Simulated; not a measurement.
# Calculated records

## Random rutile alloy of IrO2 and SiO2 (96 atoms) in motion

The cell holds 96 atoms: 16 Si, 64 O and 16 Ir. Its edges and angles: a = 8.677 Å, b = 8.677 Å, c = 11.638 Å, α = 90.0°, β = 90.0°, γ = 90.0°. It derives from IrO2 (rutile) and SiO2, repeated 2×2×4. rutile IrO2, 2 x 2 x 4 conventional cells, 16 of 32 Ir sites given to Si at random (x = 0.500), lattice by Vegard's rule (cell 4.338, 4.338, 2.909, 90, 90, 90); every coordinate displaced by a Gaussian of 0.07 A.

- method: Kohn-Sham DFT, PBE, PAW (set soft_2), plane waves
- program: unnamed code
- settings of one run: cutoff 420 eV, 2×2×1 k-mesh, Gaussian occupations, smearing width 0.025 eV
- cost: 2 runs, 2.9 min in all on 8 threads of Intel Xeon 6975P-C (Granite Rapids), shared host (the runs of this entry)
- notes: This run has no spin polarisation, although Ir can carry a moment. The run spans 0.06 ps, too short for its means to be equilibrium values. The pressure of 18 GPa is that of one thermal frame at a volume set beforehand, without the kinetic term. The host structure and its lattice constant were typed by rule, without a check against the phase diagram. The main run has no spin polarisation, so moments on Ir can’t form in it, and no Hubbard term. Spin–orbit coupling is left out, which matters for the levels of the heavy elements.
- mean temperature, second half: 1373 K
- temperature swing, second half: 135.8 K
- free energy per atom: -2473.2465 eV/atom
- density: 8.62 g/cm³
- pressure: 17.63 GPa
- r.m.s. force component: 1.808 eV/Å
- wall time of the 2 DFT runs: 2.9 min

Over the second half of 58 fs the temperature averages 1373 K, falling from about 1501 to 1214 K (means over the first and last quarter of that half). The mean temperature of 1373 K lies well off the 600 K of the input, so the thermostat hasn't yet brought the run to equilibrium.

[Hosts, paths, dates, database ids (printed as entryN), source tags and the programs' standing remarks are cut or masked in the printed files.]
